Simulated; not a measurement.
# (SiC)3(MgO)1 [0001] superlattice, started as wurtzite: phonons and vibrational spectra, part 2 of 2

Task: relax (SiC)3(MgO)1 [0001] superlattice, started as wurtzite, then find its harmonic phonons.

DFT LDA, scalar-relativistic, plane waves, PAW.

So far. Step 4 (Relaxing to small forces for the phonons): The largest force component left is 0.37 meV/Å and the pressure is -0.002 GPa, within the tolerances set. The cell now holds 11.18 Å³/atom. The relaxed cell has a = 3.129, c = 10.545 Å (conventional setting).

The structure was built from a prototype and need not be the compound's stable phase.

## Step 5: Modes at Γ

The zone centre is the only wavevector solved here; it holds the modes that light can see, as far as symmetry allows. No field response is asked, since the mesh shows no gap.

input.yaml

```yaml
crystal:
  lattice:
    - [3.1291913715, 0.0, 0.0]
    - [-1.5645956857, 2.709959221, 0.0]
    - [0.0, 0.0, 10.5451091741]
  atoms:
    - { symbol: C, position: [0.3333333333, 0.6666666667, 0.1870976871] }
    - { symbol: C, position: [0.6666666667, 0.3333333333, 0.4259889679] }
    - { symbol: C, position: [0.3333333333, 0.6666666667, 0.6613575789] }
    - { symbol: Mg, position: [0.6666666667, 0.3333333333, 0.7580010591] }
    - { symbol: O, position: [0.6666666667, 0.3333333333, 0.9638713017] }
    - { symbol: Si, position: [0.3333333333, 0.6666666667, 0.0134570687] }
    - { symbol: Si, position: [0.6666666667, 0.3333333333, 0.2506508948] }
    - { symbol: Si, position: [0.3333333333, 0.6666666667, 0.489575442] }
kpoints:
  mp_grid: { grid: [12, 12, 4] }
hamiltonian:
  xc: lda
scf:
  occupations: { method: methfessel_paxton, width: 0.15 }
output:
  eigenvalues: true
phonons:
  method: dfpt
```

On the command line:

```
dft run input.yaml --threads 8 --pin off --max-ram 14336MiB --backend cpu --events-out ev --progress --plain --runs-dir out
```

Numbers of over 12 decimals in the logs are rounded to 6 here.

Output:

```text
[...]
Crystal: 8 atoms, lattice volume = 89.422 Å³
Basis set: ecut = 420 eV, 1739 PW (Γ), exchange–correlation on 48×48×144 points (8 copies of the dense FFT grid, shifted against one another)
Bands: 28, of which v1, the nominal top of the filled ones, is band 20 counted from 1 (19 counted from 0)
Symmetry: 6 space group operations
k-points: 164 of 576 (irreducible under 2 space group operations, time reversal used)
[...]
SCF iter   1: F=—  HF=-5010.011671 eV  |F-HF|=—  |Δ(HF+E_count)|=         —  Δρ=1.30e-2  dr2=2.26e-1  ethr=1.77e-3  ⟨swp⟩=6.1  Hψ=23487  notcnv=0
[...]
SCF iter  13: F=-5009.959357 eV  HF=-5009.959357 eV  |F-HF|=6.37e-12  |Δ(HF+E_count)|=  4.09e-11  S|Δr|=    0.00e0  Δρ=6.20e-8  dr2=6.90e-12  ethr=1.00e-12  ⟨swp⟩=10.1  Hψ=27297  notcnv=0
SCF 1 converged in 13 iterations: F = -5009.959357 eV  dr2 = 6.90e-12
[...]
DFPT response loops at Γ: preconditioner auto → Kerker (q_TF=auto, 2.386 Å⁻¹) (partly filled bands, converged f_vac=0.000); β = 1.00, the filter's whole step (`scf.mixing.beta` (0.50) is not read by the response loops under this deck's `scf.mixing.preconditioner`; to damp them name `kerker` or `kerker_dos`, under which they read `scf.mixing.beta`, and type it under 1.00, their step now; both keys bind the ground state too); Broyden in place of MSR1
SCF converged after 13 iterations
[...]
Free energy (F): -5009.959357 eV
[...]
Internal energy: -5009.959747 eV  (E = F + TS)
E sigma→0 (E₀):  -5009.959455 eV
Entropy (-TS):   0.000390 eV (0.049 meV/atom)
Fermi energy:    9.506914 eV
[...]
--- Band table (eV; the first three rows and the last of 164) ---
  k-point 0: bands = [... 16 lower, 7.6268, 8.1085, 8.1085, 10.5334, 10.5334, 12.6648, 13.3329, 13.9158, ... 4 higher]
  k-point 1: bands = [... 16 lower, 8.0593, 8.1083, 8.1083, 10.5344, 10.5344, 12.6156, 13.2116, 13.9046, ... 4 higher]
  k-point 2: bands = [... 16 lower, 8.1081, 8.1081, 8.3189, 10.5355, 10.5355, 12.5488, 13.1232, 13.8937, ... 4 higher]
  k-point 163: bands = [... 16 lower, 5.2531, 6.5104, 7.2753, 8.3489, 10.8288, 10.8799, 12.7998, 13.1158, ... 4 higher]
--- Phonons (Γ-DFPT): 16 representative perturbations + reference, on 164 of 576 k-points (Σ response iterations 52) ---
  k mesh reduced under 2 symmetry operations, with k and −k counted as one. Each operation leaves every solved perturbation unchanged. A smaller set is not used because it would not reduce the number of displacements times k-points to solve
  ASR residual: 4.852e-5 → 0.000e0 eV/Å²; symmetrization residual: 2.915e-6 eV/Å²
  ASR residual per site (eV/Å²): 1.45e-5 4.85e-5 3.04e-6 7.90e-6 2.04e-5 1.87e-5 1.24e-5 9.20e-6
  Γ frequencies (cm⁻¹): 0.00 0.00 0.00 104.42 104.42 160.13 160.13 227.54 227.54 267.65 299.84 299.84 304.63 451.78 508.61 508.61 541.68 668.52 668.52 690.16 690.16 832.10 855.30 891.22
  non-analytic LO–TO correction: not included (Born effective charges unavailable; polar crystals: no LO–TO splitting at Γ)
```

It took 88 s on 8 threads of Arm Neoverse V2, shared host; peak memory 1.6 GiB.

Numbers from this step:

| Quantity | Value |
| --- | --- |
| sum-rule residual before enforcement | 4.85e-5 eV/Å² |
| point group | 3m |
| highest optical mode at the zone centre (no LO-TO term) | 891.2 cm⁻¹ |
| lowest optical zone-centre mode | 104.4 cm⁻¹ |

Patterns of degenerate modes are one choice out of their space. The modes at Γ (shares of kinetic energy by element, %):

| mode | frequency (cm⁻¹) | symmetry | C % | Mg % | O % | Si % |
| --- | --- | --- | --- | --- | --- | --- |
| 1 | 0.0 | acoustic | 22 | 15 | 10 | 52 |
| 2 | 0.0 | acoustic | 22 | 15 | 10 | 52 |
| 3 | 0.0 | acoustic | 22 | 15 | 10 | 52 |
| 4 | 104.4 | E | 24 | 44 | 9 | 24 |
| 5 | 104.4 | E | 24 | 44 | 9 | 24 |
| 6 | 160.1 | E | 17 | 9 | 11 | 62 |
| 7 | 160.1 | E | 17 | 9 | 11 | 62 |
| 8 | 227.5 | E | 21 | 0 | 6 | 72 |
| 9 | 227.5 | E | 21 | 0 | 6 | 72 |
| 10 | 267.6 | A1 | 7 | 70 | 0 | 22 |
| 11 | 299.8 | E | 0 | 0 | 63 | 37 |
| 12 | 299.8 | E | 0 | 0 | 63 | 37 |
| 13 | 304.6 | A1 | 13 | 4 | 37 | 46 |
| 14 | 451.8 | A1 | 10 | 10 | 45 | 36 |
| 15 | 508.6 | E | 68 | 31 | 0 | 0 |
| 16 | 508.6 | E | 68 | 31 | 0 | 0 |
| 17 | 541.7 | A1 | 11 | 0 | 7 | 82 |
| 18 | 668.5 | E | 74 | 0 | 0 | 26 |
| 19 | 668.5 | E | 74 | 0 | 0 | 26 |
| 20 | 690.2 | E | 72 | 0 | 0 | 28 |
| 21 | 690.2 | E | 72 | 0 | 0 | 28 |
| 22 | 832.1 | A1 | 75 | 0 | 0 | 24 |
| 23 | 855.3 | A1 | 87 | 0 | 0 | 13 |
| 24 | 891.2 | A1 | 74 | 1 | 0 | 25 |

Displacements in mode 4 (104.4 cm⁻¹), the largest set to 1:
```
C1  -0.37  0.02  0.00
C2   0.05  0.00  0.00
C3   0.99 -0.05  0.00
Mg4  1.00 -0.05  0.00
O5  -0.55  0.03  0.00
Si6 -0.59  0.03  0.00
Si7 -0.33  0.02  0.00
Si8  0.09  0.00  0.00
```

Displacements in mode 19 (668.5 cm⁻¹), the largest set to 1:
```
C1   1.00  0.02  0.00
C2  -0.78 -0.01  0.00
C3   0.02  0.00  0.00
Mg4 -0.01  0.00  0.00
O5  -0.02  0.00  0.00
Si6 -0.03  0.00  0.00
Si7 -0.37 -0.01  0.00
Si8  0.32  0.00  0.00
```

Before it was imposed, the acoustic sum rule was missed by 4.9e-5 eV/Å². Small misses are needed for a sound result but don't prove that mesh and cutoff are converged. The lowest optical mode is real, 104 cm⁻¹.

## Step 6: Another isotope, element C, natural mass 12.011 amu

An isotope changes the mass and not the force constants, so no new electronic calculation is needed; the shifts show which modes move this element.

The same force constants with the mass of C changed from 12.011 to 13.003 u (phonopy, no LO-TO term). Both lists are sorted by frequency; levels can cross, so a row need not hold one and the same mode. Modes under 3 cm⁻¹ are left out. Isotope shifts, by row:

| q | rank | natural mass (cm⁻¹) | changed mass (cm⁻¹) |
| --- | --- | --- | --- |
| 0 0 0 | 4 | 104.4 | 103.4 |
| 0 0 0 | 5 | 104.4 | 103.4 |
| 0 0 0 | 6 | 160.1 | 159 |
| 0 0 0 | 7 | 160.1 | 159 |
| 0 0 0 | 8 | 227.5 | 225.6 |
| 0 0 0 | 9 | 227.5 | 225.6 |
| 0 0 0 | 10 | 267.6 | 266.8 |
| 0 0 0 | 11 | 299.8 | 299.8 |
| 0 0 0 | 12 | 299.8 | 299.8 |
| 0 0 0 | 13 | 304.6 | 303 |
| 0 0 0 | 14 | 451.8 | 450 |
| 0 0 0 | 15 | 508.6 | 495.1 |
| 0 0 0 | 16 | 508.6 | 495.1 |
| 0 0 0 | 17 | 541.7 | 539.1 |
| 0 0 0 | 18 | 668.5 | 649.3 |
| 0 0 0 | 19 | 668.5 | 649.3 |
| 0 0 0 | 20 | 690.2 | 670.8 |
| 0 0 0 | 21 | 690.2 | 670.8 |
| 0 0 0 | 22 | 832.1 | 807.5 |
| 0 0 0 | 23 | 855.3 | 826.9 |
| 0 0 0 | 24 | 891.2 | 865.9 |

A mode of this element alone would shift by -3.89 %. The highest zone-centre frequency without the field goes from 891.2 to 865.9 cm⁻¹ (-2.8 %). The product of the frequency ratios over all optical modes at Γ is 0.719; the product rule, (m/m′)^(3k/2) (M′/M)^(3/2) with k = 3 such atoms and M the mass of the cell, gives 0.719.

## Step 7: Isotope substitution, element Mg, natural mass 24.305 amu

The same for Mg, from 24.30 to 25.98 u.

The same force constants with the mass of Mg changed from 24.305 to 25.983 u (phonopy, no LO-TO term). Both lists are sorted by frequency; levels can cross, so a row need not hold one and the same mode. Modes under 3 cm⁻¹ are left out. Isotope shifts, by row:

| q | rank | natural mass (cm⁻¹) | changed mass (cm⁻¹) |
| --- | --- | --- | --- |
| 0 0 0 | 4 | 104.4 | 102.9 |
| 0 0 0 | 5 | 104.4 | 102.9 |
| 0 0 0 | 6 | 160.1 | 159.6 |
| 0 0 0 | 7 | 160.1 | 159.6 |
| 0 0 0 | 8 | 227.5 | 227.5 |
| 0 0 0 | 9 | 227.5 | 227.5 |
| 0 0 0 | 10 | 267.6 | 261.4 |
| 0 0 0 | 11 | 299.8 | 299.8 |
| 0 0 0 | 12 | 299.8 | 299.8 |
| 0 0 0 | 13 | 304.6 | 304.3 |
| 0 0 0 | 14 | 451.8 | 450.4 |
| 0 0 0 | 15 | 508.6 | 503.4 |
| 0 0 0 | 16 | 508.6 | 503.4 |
| 0 0 0 | 17 | 541.7 | 541.7 |
| 0 0 0 | 18 | 668.5 | 668.5 |
| 0 0 0 | 19 | 668.5 | 668.5 |
| 0 0 0 | 20 | 690.2 | 690.2 |
| 0 0 0 | 21 | 690.2 | 690.2 |
| 0 0 0 | 22 | 832.1 | 832 |
| 0 0 0 | 23 | 855.3 | 855.2 |
| 0 0 0 | 24 | 891.2 | 891.1 |

A mode of this element alone would shift by -3.28 %. The highest zone-centre frequency without the field goes from 891.2 to 891.1 cm⁻¹ (-0.0 %). The product of the frequency ratios over all optical modes at Γ is 0.919; the product rule, (m/m′)^(3k/2) (M′/M)^(3/2) with k = 1 such atoms and M the mass of the cell, gives 0.919.

## Step 8: Another isotope, element O, natural mass 15.999 amu

The same for O, from 16.00 to 18.00 u.

A mode of this element alone would shift by -5.72 %. The highest zone-centre frequency without the field goes from 891.2 to 891.2 cm⁻¹ (-0.0 %). The product of the frequency ratios over all optical modes at Γ is 0.854; the product rule, (m/m′)^(3k/2) (M′/M)^(3/2) with k = 1 such atoms and M the mass of the cell, gives 0.854.

## Step 9: Another isotope, element Si, natural mass 28.085 amu

The same for Si, from 28.09 to 29.97 u.

A mode of this element alone would shift by -3.20 %. The highest zone-centre frequency without the field goes from 891.2 to 884.2 cm⁻¹ (-0.8 %). The product of the frequency ratios over all optical modes at Γ is 0.786; the product rule, (m/m′)^(3k/2) (M′/M)^(3/2) with k = 3 such atoms and M the mass of the cell, gives 0.786.

## Step 10: Results

```json
{
 "space group after relaxation (within 0.01 Å)": "P3m1",
 "volume per atom": "11.2 Å³",
 "electronic character": "no gap on this mesh",
 "highest optical mode at the zone centre (no LO-TO term)": "891 cm⁻¹",
 "lowest optical zone-centre mode": "104 cm⁻¹",
 "imaginary modes at Γ (the only wavevector solved)": "none"
}
```

**Reading.** The structure is stable against zone-centre distortions, since no mode there is imaginary; other wavevectors were not solved, so zone-boundary instabilities are untested. The optical modes at Γ span 104 to 891 cm⁻¹. No dispersion was computed. The highest mode in this list at Γ, 891.2 cm⁻¹, is mostly motion of C (74 % of the kinetic energy). With no gap, or one that is small against the smearing, the frequencies hang on the k mesh and the smearing, most of all near Kohn anomalies. The starting cell was built on a prototype and not taken from a measurement, so the phase need not exist. These are harmonic frequencies at zero temperature: anharmonic shifts, linewidths and thermal expansion are left out.

[Logs are printed without paths, hosts, clocks, repeated set-up lines and the standing remarks that a program may print on its own settings, such as how far it seeks lower states.]

[Hosts, paths, dates, database ids (printed as entryN), source tags and the programs' standing remarks are cut or masked in the printed files.]
